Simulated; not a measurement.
# W(100) / 5.25 Å vacuum / W(100): current against voltage

Aim: the current through W(100) / 5.25 Å vacuum / W(100) against voltage, with the density solved under bias.

Program: an electronic-structure code. Level of theory: plane-wave DFT, PBE, PAW files; density and current solved under bias between two reservoirs (Landauer), atoms on ideal sites; PAW set soft_1, in the first sound run; inputs show where later runs differ. Results are calculated unless marked as measured.

## 1. Set-up

The cell holds 30 atoms: 30 W. Its edges and angles: a = 3.165 Å, b = 3.165 Å, c = 63.557 Å, α = 90.0°, β = 90.0°, γ = 90.0°. It derives from W. Regions: left lead, 15 atoms (15 W); right lead, 15 atoms (15 W). Vacuum lies along c.

## 2. The bias sweep

The density is solved on a 6×6 mesh with one point along the slab's normal, since vacuum closes the cell; the transmission takes a finer 14×14 mesh, because tunnelling weighs small parts of the zone. The current is taken at 300 K, and the energy step of 0.036 eV resolves that Fermi function; the density is filled with the wider smearing of 0.1 eV, which the coarser mesh needs. The outer part of each lead acts as a reservoir.

File input.yaml:

```yaml
crystal:
  lattice:
    - [3.1648, 0.0, 0.0]
    - [0.0, 3.1648, 0.0]
    - [0.0, 0.0, 63.5572]
  atoms:
    - { symbol: W, position: [0.0, 0.0, 0.1101370104] }
    - { symbol: W, position: [0.5, 0.5, 0.1350342683] }
    - { symbol: W, position: [0.0, 0.0, 0.1599315262] }
    - { symbol: W, position: [0.5, 0.5, 0.1848287842] }
    - { symbol: W, position: [0.0, 0.0, 0.2097260421] }
    - { symbol: W, position: [0.5, 0.5, 0.2346233] }
    - { symbol: W, position: [0.0, 0.0, 0.2595205579] }
    - { symbol: W, position: [0.5, 0.5, 0.2844178158] }
    - { symbol: W, position: [0.0, 0.0, 0.3093150737] }
    - { symbol: W, position: [0.5, 0.5, 0.3342123316] }
    - { symbol: W, position: [0.0, 0.0, 0.3591095895] }
    - { symbol: W, position: [0.5, 0.5, 0.3840068474] }
    - { symbol: W, position: [0.0, 0.0, 0.4089041053] }
    - { symbol: W, position: [0.5, 0.5, 0.4338013632] }
    - { symbol: W, position: [0.0, 0.0, 0.4586986211] }
    - { symbol: W, position: [0.0, 0.0, 0.5413013789] }
    - { symbol: W, position: [0.5, 0.5, 0.5661986368] }
    - { symbol: W, position: [0.0, 0.0, 0.5910958947] }
    - { symbol: W, position: [0.5, 0.5, 0.6159931526] }
    - { symbol: W, position: [0.0, 0.0, 0.6408904105] }
    - { symbol: W, position: [0.5, 0.5, 0.6657876684] }
    - { symbol: W, position: [0.0, 0.0, 0.6906849263] }
    - { symbol: W, position: [0.5, 0.5, 0.7155821842] }
    - { symbol: W, position: [0.0, 0.0, 0.7404794421] }
    - { symbol: W, position: [0.5, 0.5, 0.7653767] }
    - { symbol: W, position: [0.0, 0.0, 0.7902739579] }
    - { symbol: W, position: [0.5, 0.5, 0.8151712158] }
    - { symbol: W, position: [0.0, 0.0, 0.8400684738] }
    - { symbol: W, position: [0.5, 0.5, 0.8649657317] }
    - { symbol: W, position: [0.0, 0.0, 0.8898629896] }
kpoints:
  mp_grid: { grid: [6, 6, 1] }
hamiltonian:
  xc: pbe
  pseudopotentials: { kind: paw, paw: { folder: soft_1 } }
scf:
  occupations: { method: fermi_dirac, width: 0.1 }
  max_iter: 80
output:
  current_voltage:
    leads: [[6, 8], [21, 23]]
    bias: [0.3, 0.6, 1.0, 1.5, 2.0]
    kmesh: [14, 14]
    de: 0.036
    electrode_ends: [14, 15]
  write_potential: true
  write_density: true
  volumetric_format: npy
  elf: true
```

Launch:

```console
$ dft run input.yaml --threads 4 --pin off --max-ram 15360MiB --backend cpu --events-out ev --progress --plain --runs-dir out
```

Numbers of over 12 decimals in the logs are rounded to 6 here.

Output:

```text
Engine: dft, aarch64-unknown-linux-gnu
Pseudopotentials: kind: paw
Pseudopotential: W, paw, valence charge 14, recommended cutoff 420 eV (normal), soft_1/W.paw
Functional definition: PBE
  parameter kappa = 0.804
  parameter beta = 0.066725
  exchange = pbe_x(kappa = kappa, mu = beta*pi^2/3)
  correlation = pbe_c(beta = beta)
Crystal: 30 atoms, lattice volume = 636.586 Å³
Basis set: ecut = 420 eV, 12541 PW (Γ)
Bands: 252, of which v1, the nominal top of the filled ones, is band 210 counted from 1 (209 counted from 0)
Symmetry: 16 space group operations
Space group: P4/mmm (ITA 123), of the structure as read, at distance tolerance 8.6e-5 Å
k-points: 10 of 36
Non-local potential: W, projectors of the file, l = 0: 3, l = 1: 2, l = 2: 2, l = 3: 1
PAW form: soft (Blöchl's): semilocal exchange-correlation on the pseudo side does not see the compensation charge
PAW one-centre angular grid: W, 590 points (default); XC on 64 Gauss nodes
Initial density: superposition of atomic densities (neutral atoms: chi_scale 0, normalization atom)
Initial wavefunctions: pseudopotential atomic-orbital guess
Functional: x = pbe(κ = 0.804, μ = 0.219515), c = pbe(β = 0.066725)
SCF iter   1: F=—  HF=-311580.186200 eV  |F-HF|=—  |Δ(HF+E_count)|=         —  Δρ=6.38e-2  dr2=3.69e2  ethr=3.10e-3  ⟨swp⟩=8.1  Hψ=11339  notcnv=0
preconditioner: auto → LDOS  [metal: Δε(μ)=0.026 eV  Ē_g=5.265 eV  σ=0.100 eV  W_gap=0.07  n_scr=182 (ndim 8)  ℏωp=19.7 eV  f_vac=0.201  D(μ)=21.73/eV (n_scr^D=174)  β→1.0]
SCF iter   2: F=—  HF=-311575.010159 eV  |F-HF|=—  |Δ(HF+E_count)|=    5.18e0  Δρ=4.14e-2  dr2=2.67e2  ethr=3.10e-3  ⟨swp⟩=7.0  Hψ=8338  notcnv=0  defer=19
SCF iter   3: F=—  HF=-311567.672522 eV  |F-HF|=—  |Δ(HF+E_count)|=    7.34e0  Δρ=9.02e-3  dr2=3.29e0  ethr=3.10e-3  ⟨swp⟩=4.3  Hψ=5696  notcnv=0  defer=18
SCF iter   4: F=—  HF=-311567.419881 eV  |F-HF|=—  |Δ(HF+E_count)|=   2.53e-1  Δρ=2.57e-3  dr2=7.98e-2  ethr=7.84e-4  ⟨swp⟩=3.4  Hψ=4014  notcnv=0  defer=20
SCF iter   5: F=—  HF=-311567.424222 eV  |F-HF|=—  |Δ(HF+E_count)|=   4.34e-3  Δρ=9.70e-4  dr2=1.25e-2  ethr=1.90e-5  ⟨swp⟩=3.0  Hψ=4028  notcnv=0  defer=18
SCF iter   6: F=—  HF=-311567.423581 eV  |F-HF|=—  |Δ(HF+E_count)|=   6.41e-4  Δρ=4.10e-4  dr2=2.67e-3  ethr=2.99e-6  ⟨swp⟩=2.8  Hψ=4127  notcnv=0  defer=18
SCF iter   7: F=—  HF=-311567.423632 eV  |F-HF|=—  |Δ(HF+E_count)|=   5.14e-5  Δρ=1.51e-4  dr2=4.14e-4  ethr=6.37e-7  ⟨swp⟩=2.6  Hψ=3623  notcnv=0  defer=18
SCF iter   8: F=—  HF=-311567.423723 eV  |F-HF|=—  |Δ(HF+E_count)|=   9.12e-5  Δρ=7.86e-5  dr2=1.36e-4  ethr=9.86e-8  ⟨swp⟩=2.5  Hψ=3605  notcnv=0  defer=18
SCF iter   9: F=—  HF=-311567.423726 eV  |F-HF|=—  |Δ(HF+E_count)|=   2.47e-6  Δρ=2.34e-5  dr2=1.35e-5  ethr=3.24e-8  ⟨swp⟩=2.2  Hψ=3554  notcnv=0  defer=18
SCF iter  10: F=—  HF=-311567.424698 eV  |F-HF|=—  |Δ(HF+E_count)|=   9.73e-4  Δρ=1.02e-5  dr2=2.03e-6  ethr=3.21e-9  ⟨swp⟩=2.8  Hψ=3862  notcnv=0  defer=18
SCF iter  11: F=—  HF=-311567.424698 eV  |F-HF|=—  |Δ(HF+E_count)|=   8.64e-8  Δρ=4.24e-6  dr2=4.55e-7  ethr=4.83e-10  ⟨swp⟩=2.2  Hψ=3663  notcnv=0  defer=18
SCF iter  12: F=-311567.424698 eV  HF=-311567.424699 eV  |F-HF|=6.33e-8  |Δ(HF+E_count)|=   6.15e-8  Δρ=2.16e-6  dr2=8.35e-8  ethr=2.38e-11  ⟨swp⟩=10.2  Hψ=9750  notcnv=0
SCF 1 converged in 12 iterations: F = -311567.424698 eV  dr2 = 8.35e-8
  greatest PAW one-centre occupation: 0.999 electrons in one spin orbital (limit 2), on the W atom at site 28 (counted from 0), in its partial waves of l = 0
bias +0 V, iteration  1: dr2 2.72e-2 eV, mean Fermi level 15.7322 eV
bias +0 V, iteration  2: dr2 1.85e-3 eV, mean Fermi level 15.7344 eV
bias +0 V, iteration  3: dr2 3.33e-4 eV, mean Fermi level 15.7341 eV
bias +0 V, iteration  4: dr2 2.32e-5 eV, mean Fermi level 15.7344 eV
bias +0 V, iteration  5: dr2 2.25e-6 eV, mean Fermi level 15.7346 eV
bias +0 V, iteration  6: dr2 3.86e-7 eV, mean Fermi level 15.7347 eV
bias +0 V, iteration  7: dr2 5.32e-8 eV, mean Fermi level 15.7348 eV
bias +0.3 V, iteration  1: dr2 8.39e1 eV, mean Fermi level 15.7316 eV
bias +0.3 V, iteration  2: dr2 8.99e0 eV, mean Fermi level 15.7340 eV
bias +0.3 V, iteration  3: dr2 6.18e-1 eV, mean Fermi level 15.7390 eV
bias +0.3 V, iteration  4: dr2 1.33e-1 eV, mean Fermi level 15.7380 eV
bias +0.3 V, iteration  5: dr2 3.95e-2 eV, mean Fermi level 15.7382 eV
bias +0.3 V, iteration  6: dr2 7.00e-2 eV, mean Fermi level 15.7383 eV
bias +0.3 V, iteration  7: dr2 6.06e-4 eV, mean Fermi level 15.7381 eV
bias +0.3 V, iteration  8: dr2 7.67e-5 eV, mean Fermi level 15.7381 eV
bias +0.3 V, iteration  9: dr2 3.55e-4 eV, mean Fermi level 15.7380 eV
bias +0.3 V, iteration 10: dr2 2.81e-5 eV, mean Fermi level 15.7380 eV
bias +0.3 V, iteration 11: dr2 4.57e-6 eV, mean Fermi level 15.7380 eV
bias +0.3 V, iteration 12: dr2 1.85e-6 eV, mean Fermi level 15.7379 eV
bias +0.3 V, iteration 13: dr2 3.10e-7 eV, mean Fermi level 15.7379 eV
bias +0.3 V, iteration 14: dr2 1.39e-8 eV, mean Fermi level 15.7379 eV
bias +0.6 V, iteration  1: dr2 3.16e-1 eV, mean Fermi level 15.7407 eV
bias +0.6 V, iteration  2: dr2 6.53e-2 eV, mean Fermi level 15.7402 eV
bias +0.6 V, iteration  3: dr2 7.98e-3 eV, mean Fermi level 15.7408 eV
bias +0.6 V, iteration  4: dr2 2.88e-4 eV, mean Fermi level 15.7406 eV
bias +0.6 V, iteration  5: dr2 1.68e-5 eV, mean Fermi level 15.7407 eV
bias +0.6 V, iteration  6: dr2 6.68e-6 eV, mean Fermi level 15.7407 eV
bias +0.6 V, iteration  7: dr2 3.15e-7 eV, mean Fermi level 15.7407 eV
bias +0.6 V, iteration  8: dr2 1.14e-7 eV, mean Fermi level 15.7407 eV
bias +0.6 V, iteration  9: dr2 1.36e-8 eV, mean Fermi level 15.7407 eV
bias +1 V, iteration  1: dr2 7.17e-2 eV, mean Fermi level 15.7455 eV
bias +1 V, iteration  2: dr2 6.41e-3 eV, mean Fermi level 15.7452 eV
bias +1 V, iteration  3: dr2 1.10e-3 eV, mean Fermi level 15.7450 eV
bias +1 V, iteration  4: dr2 4.04e-5 eV, mean Fermi level 15.7449 eV
bias +1 V, iteration  5: dr2 6.87e-6 eV, mean Fermi level 15.7448 eV
bias +1 V, iteration  6: dr2 8.33e-7 eV, mean Fermi level 15.7448 eV
bias +1 V, iteration  7: dr2 1.81e-7 eV, mean Fermi level 15.7448 eV
bias +1 V, iteration  8: dr2 8.23e-8 eV, mean Fermi level 15.7448 eV
bias +1.5 V, iteration  1: dr2 1.06e0 eV, mean Fermi level 15.7541 eV
bias +1.5 V, iteration  2: dr2 5.68e-2 eV, mean Fermi level 15.7511 eV
[...]
bias +1.5 V, iteration  9: dr2 5.42e-8 eV, mean Fermi level 15.7513 eV
bias +2 V, iteration  1: dr2 4.07e-1 eV, mean Fermi level 15.7584 eV
bias +2 V, iteration  2: dr2 3.64e-1 eV, mean Fermi level 15.7573 eV
bias +2 V, iteration  3: dr2 9.18e-2 eV, mean Fermi level 15.7563 eV
bias +2 V, iteration  4: dr2 2.66e-2 eV, mean Fermi level 15.7551 eV
bias +2 V, iteration  5: dr2 5.93e-4 eV, mean Fermi level 15.7551 eV
bias +2 V, iteration  6: dr2 2.00e-4 eV, mean Fermi level 15.7549 eV
bias +2 V, iteration  7: dr2 5.61e-5 eV, mean Fermi level 15.7548 eV
bias +2 V, iteration  8: dr2 1.92e-5 eV, mean Fermi level 15.7548 eV
bias +2 V, iteration  9: dr2 5.11e-6 eV, mean Fermi level 15.7548 eV
bias +2 V, iteration 10: dr2 3.69e-7 eV, mean Fermi level 15.7548 eV
bias +2 V, iteration 11: dr2 9.19e-8 eV, mean Fermi level 15.7548 eV
transmission: 116 of 1152 steps passed
transmission: 232 of 1152 steps passed
[...]
transmission: 1440 of 1440 steps passed
WARN: The output density's exchange-correlation potential varies sharply where the density is thin. Do not read a vacuum level from v_tot or v_xc, or from such a field of the output density. On a cell that repeats whose density bears no net charge and no dipole along the vacuum's axis use v_es (v_loc + v_h of the components); under efield.dipole_correction with no amplitude use v_es + v_field, which holds any externa [...]
SCF converged after 12 iterations
Free energy (F): -311567.424698 eV
Harris-Foulkes:  -311567.424699 eV  (|F-HF|=6.33e-8)
Internal energy: -311566.764418 eV  (E = F + TS)
E sigma→0 (E₀):  -311567.094558 eV
Entropy (-TS):   -0.660280 eV (-22.009 meV/atom)
Fermi energy:    15.734724 eV
--- Per-component energies (eV) ---
  E_band       = -5293.363688
  E_kinetic    = 12630.623565
  E_local      = -527647.591131  (includes V_loc(G=0)·N_el)
  E_nonlocal   = -758.723473
  E_hartree    = 261138.421181
  E_xc         = -8016.562114
  E_vxc        = -6920.960210  (∫ρ·V_xc dr)
  E_paw        = -257334.695253  (= ΣΔE_a)
  E_vpaw       = -4873.603692  (= ΣTr[D̂ρ^β])
  E_aug_tail   = 0.004430  (compensation charges beyond the density's cutoff)
  E_ewald      = 208421.758378
  E_smearing   = -0.660280  (= −TS)
  E_closure    = 0.000000  (closes the sum)
  Σ components = -311567.424698   (vs F -311567.424698, Δ=0.00e0)
--- Band table (eV; the first three rows and the last of 10) ---
  k-point 0: bands = [... 206 lower, 15.2817, 15.4286, 15.4292, 15.4406, 15.4408, 15.4712, 15.4712, 15.4721, ... 38 higher]
  k-point 1: bands = [... 206 lower, 15.7139, 15.8365, 15.8375, 15.8569, 15.8570, 15.8582, 15.8582, 15.9692, ... 38 higher]
  k-point 2: bands = [... 206 lower, 15.4414, 15.4481, 15.4483, 15.4541, 15.7324, 15.7329, 15.8954, 15.8986, ... 38 higher]
  k-point 9: bands = [... 206 lower, 17.5186, 17.6376, 17.6377, 17.7486, 17.8095, 17.8095, 17.8743, 17.8743, ... 38 higher]
--- Current–voltage curve ---
  leads      : [6, 8] from 7.00 to 29.15 and [21, 23] from 34.40 to 56.56 Å, reservoirs outside 21.10 and 42.46
  electrodes : end at 29.15 and 34.40 Å
  density    : 386 bands, filled at a thermal energy of 1.000e-1 eV; current at 300 K
  bias (V)   current (A)   every other point   every other energy   edges, levels   drop (V)   electrons moved   misfit (meV)   iterations
        +0      0.0000e0            0.0000e0             0.0000e0        0.0000e0     +0.000            0.00e0           67.5   7
      +0.3     3.1492e-6           2.0854e-6            3.1496e-6       6.0738e-9     +0.269           2.83e-3           71.2   14
      +0.6     5.2750e-6           3.7469e-6            5.2926e-6       7.1529e-8     +0.554           7.89e-3           67.4   9
        +1     7.6583e-6           5.6157e-6            7.6021e-6       1.9175e-7     +0.934           1.33e-2           65.2   8
      +1.5     1.0441e-5           7.2960e-6            1.0428e-5       3.4116e-8     +1.386           1.82e-2           68.0   9
        +2     1.3193e-5           9.5434e-6            1.3178e-5       3.5392e-8     +1.816           2.01e-2           91.9   11
  At 0 V the conductance is 1.1108e-5 S, 1.1090e14 S/m².
```

Wall time 45 min (4 threads of Arm Neoverse V1, shared host); peak memory 7 GiB; 2.7 h of CPU time.

This step gave:

```
free energy                 : -311567.4247 eV
energy at zero smearing     : -311567.0946 eV
Fermi energy                : 15.73 eV
conductance at 0 V          : 1.11e14 S/m²
conductance at 0 V per cell : 0.1434 G₀
current at 0.3 V            : 3.15e-6 A
voltage drop at 0.3 V       : 0.2690 V
current at 0.6 V            : 5.28e-6 A
voltage drop at 0.6 V       : 0.5535 V
current at 1 V              : 7.66e-6 A
voltage drop at 1 V         : 0.9336 V
current at 1.5 V            : 1.04e-5 A
voltage drop at 1.5 V       : 1.386 V
current at 2 V              : 1.32e-5 A
voltage drop at 2 V         : 1.816 V
cell area                   : 10.02 Å²
```

Cell area 10.016 Å². The current through one cell, I by bias:

| bias (V) | current through one cell, I (μA) |
| --- | --- |
| 0.000 | 0 |
| 0.300 | 3.15 |
| 0.600 | 5.28 |
| 1.000 | 7.66 |
| 1.500 | 10.4 |
| 2.000 | 13.2 |

Curves for up to five of the biases; the window between the two Fermi levels is ±V/2. Table of transmission per spin, zone mean by energy, zero at the mean Fermi level; read off at these points:

| energy (eV) | 0 V | 0.3 V | 0.6 V | 1.5 V | 2 V |
| --- | --- | --- | --- | --- | --- |
| -1.20 | - | - | - | - | 0.0211 |
| -1.10 | - | - | - | - | 0.0297 |
| -1.00 | - | - | - | 0.0323 | 0.0524 |
| -0.90 | - | - | - | 0.0539 | 0.0668 |
| -0.80 | - | - | - | 0.0661 | 0.0726 |
| -0.70 | - | - | - | 0.0710 | 0.0767 |
| -0.60 | - | - | - | 0.0766 | 0.0790 |
| -0.50 | - | - | 0.0455 | 0.0696 | 0.0959 |
| -0.40 | - | 0.0813 | 0.0694 | 0.0780 | 0.100 |
| -0.32 | - | 0.105 | 0.0686 | 0.0770 | 0.0981 |
| -0.30 | - | 0.0840 | 0.0747 | 0.0820 | 0.0952 |
| -0.20 | 0.150 | 0.131 | 0.0920 | 0.0644 | 0.0805 |
| -0.10 | 0.158 | 0.134 | 0.0916 | 0.0307 | 0.0864 |
| 0.00 | 0.139 | 0.130 | 0.0884 | 0.0708 | 0.0643 |
| 0.10 | 0.149 | 0.136 | 0.133 | 0.0581 | 0.0494 |
| 0.20 | 0.187 | 0.160 | 0.154 | 0.0887 | 0.0687 |
| 0.25 | 0.219 | 0.169 | 0.144 | 0.0885 | 0.0568 |
| 0.30 | - | 0.180 | 0.158 | 0.103 | 0.0938 |
| 0.40 | - | 0.199 | 0.161 | 0.149 | 0.101 |
| 0.43 | - | 0.204 | 0.168 | 0.155 | 0.102 |
| 0.50 | - | - | 0.205 | 0.142 | 0.100 |
| 0.54 | - | - | 0.229 | 0.132 | 0.102 |
| 0.60 | - | - | - | 0.131 | 0.0934 |
| 0.70 | - | - | - | 0.138 | 0.0979 |
| 0.80 | - | - | - | 0.133 | 0.106 |
| 0.90 | - | - | - | 0.108 | 0.0921 |
| 0.94 | - | - | - | 0.141 | 0.0943 |
| 1.00 | - | - | - | 0.108 | 0.101 |
| 1.10 | - | - | - | - | 0.0516 |
| 1.20 | - | - | - | - | 0.0399 |

Open channels of the leads at 0 V, zone mean against energy, zero at the Fermi level:

| energy (eV) | channels left | channels right |
| --- | --- | --- |
| -0.288 | 1.23 | 1.23 |
| -0.252 | 1.23 | 1.23 |
| -0.216 | 1.21 | 1.21 |
| -0.180 | 1.21 | 1.21 |
| -0.144 | 1.23 | 1.23 |
| -0.108 | 1.23 | 1.23 |
| -0.072 | 1.19 | 1.19 |
| -0.036 | 1.21 | 1.21 |
| 0.000 | 1.23 | 1.23 |
| 0.036 | 1.28 | 1.28 |
| 0.072 | 1.23 | 1.23 |
| 0.108 | 1.28 | 1.28 |
| 0.144 | 1.52 | 1.52 |
| 0.180 | 1.64 | 1.64 |
| 0.216 | 1.56 | 1.56 |
| 0.252 | 1.60 | 1.60 |
| 0.288 | 1.64 | 1.64 |

Hartree potential energy less that at 0 V, planar mean against z:

| z (Å) | 0.3 V (eV) | 0.6 V (eV) | 1 V (eV) | 1.5 V (eV) | 2 V (eV) |
| --- | --- | --- | --- | --- | --- |
| 2.5 | 0.0801 | 0.159 | 0.265 | 0.404 | 0.541 |
| 5.0 | 0.147 | 0.294 | 0.490 | 0.739 | 0.987 |
| 7.5 | 0.153 | 0.306 | 0.510 | 0.767 | 1.02 |
| 10.0 | 0.153 | 0.306 | 0.510 | 0.768 | 1.02 |
| 12.5 | 0.151 | 0.302 | 0.505 | 0.760 | 1.01 |
| 15.0 | 0.148 | 0.297 | 0.499 | 0.749 | 0.998 |
| 17.5 | 0.145 | 0.294 | 0.494 | 0.738 | 0.975 |
| 20.0 | 0.142 | 0.289 | 0.486 | 0.722 | 0.950 |
| 22.5 | 0.136 | 0.280 | 0.473 | 0.696 | 0.916 |
| 25.0 | 0.128 | 0.268 | 0.451 | 0.650 | 0.846 |
| 27.5 | 0.100 | 0.224 | 0.375 | 0.534 | 0.681 |
| 30.0 | 0.0818 | 0.222 | 0.379 | 0.543 | 0.652 |
| 32.5 | -0.0838 | -0.176 | -0.274 | -0.366 | -0.421 |
| 35.0 | -0.118 | -0.263 | -0.454 | -0.680 | -0.914 |
| 37.5 | -0.122 | -0.268 | -0.455 | -0.677 | -0.869 |
| 40.0 | -0.126 | -0.268 | -0.452 | -0.674 | -0.860 |
| 42.5 | -0.131 | -0.270 | -0.452 | -0.673 | -0.884 |
| 45.0 | -0.133 | -0.272 | -0.457 | -0.680 | -0.907 |
| 47.5 | -0.138 | -0.280 | -0.471 | -0.702 | -0.938 |
| 50.0 | -0.143 | -0.288 | -0.481 | -0.719 | -0.964 |
| 52.5 | -0.146 | -0.293 | -0.488 | -0.730 | -0.975 |
| 55.0 | -0.147 | -0.295 | -0.490 | -0.734 | -0.979 |
| 57.5 | -0.149 | -0.298 | -0.497 | -0.745 | -0.994 |
| 60.0 | -0.103 | -0.208 | -0.350 | -0.520 | -0.691 |
| 62.5 | -0.0280 | -0.0573 | -0.0981 | -0.140 | -0.185 |

Electrostatic potential energy in the ca plane at fractional y = 0.000, with atoms of W within 0.2 Å of it. With pseudopotentials it is smooth inside the atoms' cores, unlike the true potential.

Values in eV, 5 rows by 16 columns, each cell a mean:
```
 11 -25 -11  14 -20 -18  14 -14 -23  13  -7 -26   8  19  20  20
 16   4  10  16   6   8  16   9   5  16  12   4  16  19  20  20
 16  15  16  16  15  15  16  16  15  16  16  15  18  20  20  20
 15  -6   4  16  -2   0  16   2  -4  15   7  -7  14  19  20  20
  9 -27 -15  13 -24 -21  13 -18 -26  12 -11 -29   5  19  20  20
```
Columns run along c (16.0 Å, from fractional 0.72 to 0.97 of the cell; values clipped at the 3rd and 97th percentile), rows up along a (3.2 Å). Atoms in or near the plane, at fractional coordinates: W at (0.74, 0.00), W at (0.79, 0.00), W at (0.84, 0.00), W at (0.89, 0.00).

Valence density in the ca plane at fractional y = 0.000, with atoms of W within 0.2 Å of it. It is the smooth field of the valence electrons, not physical close to the nuclei.

Ten even steps from '0' (0.0 e/Å³) to '9' (5.6 e/Å³), each cell a mean:
```
00169951000279840000399720001599610000000000
00024420000134310000134210000244200000000000
00000000000000000000000000000000000000000000
00000000000000000000000000000000000000000000
00000000000000000000000000000000000000000000
00011110000011100000011100000111100000000000
00147731000157620000268510001377410000000000
00279961000389940001499830001699710000000000
```
Columns run along c (16.0 Å, from fractional 0.72 to 0.97 of the cell), rows up along a (3.2 Å). Atoms in or near the plane, at fractional coordinates: W at (0.74, 0.00), W at (0.79, 0.00), W at (0.84, 0.00), W at (0.89, 0.00).

ELF in the ca plane at fractional y = 0.000, with atoms of W within 0.2 Å of it. It is the smooth field of the valence electrons, not physical close to the nuclei.

Ten even steps from '0' (0.00) to '9' (0.68), each cell a mean:
```
53497793452696872553786962544877951110000000
75367754675467744664478644664578732111000000
66532236666532246666422356665433333321000000
56765567656765577666655676556655555432100000
66653356666643466666543466566543344321100000
76434434676434435775344345665445422221000000
64489983563599963653699953654799941110000000
53483493352682682442762862544843951110000000
```
Columns run along c (16.0 Å, from fractional 0.72 to 0.97 of the cell), rows up along a (3.2 Å). Atoms in or near the plane, at fractional coordinates: W at (0.74, 0.00), W at (0.79, 0.00), W at (0.84, 0.00), W at (0.89, 0.00).

The biased cycles converged, and the potential of a lead differs from one period to the next by at most 92 meV, more than the few hundredths of an eV wanted.

By hand: at 2 V the transmission averages 0.0851 per spin between −V/2 and V/2, so I ≈ G0 T V = 7.748×10⁻⁵ S × 0.0851 × 2 V = 1.3e-5 A, against 1.3e-5 A from the program's sum.

## 3. Slope of the curve

This step: plane-wave DFT, PBE, PAW files; density and current solved under bias between two reservoirs (Landauer), differences of the sweep; PAW set soft_1.

The dI/dV by differences by bias:

| bias (V) | dI/dV by differences (G0 a cell) |
| --- | --- |
| 0.150 | 0.135 |
| 0.450 | 0.0915 |
| 0.800 | 0.0769 |
| 1.250 | 0.0718 |
| 1.750 | 0.0710 |

(Continued in part 2 of 2.)

[Logs are printed without paths, hosts, clocks, repeated set-up lines and the standing remarks that a program may print on its own settings, such as how far it seeks lower states.]

[Hosts, paths, dates, database ids (printed as entryN), source tags and the programs' standing remarks are cut or masked in the printed files.]
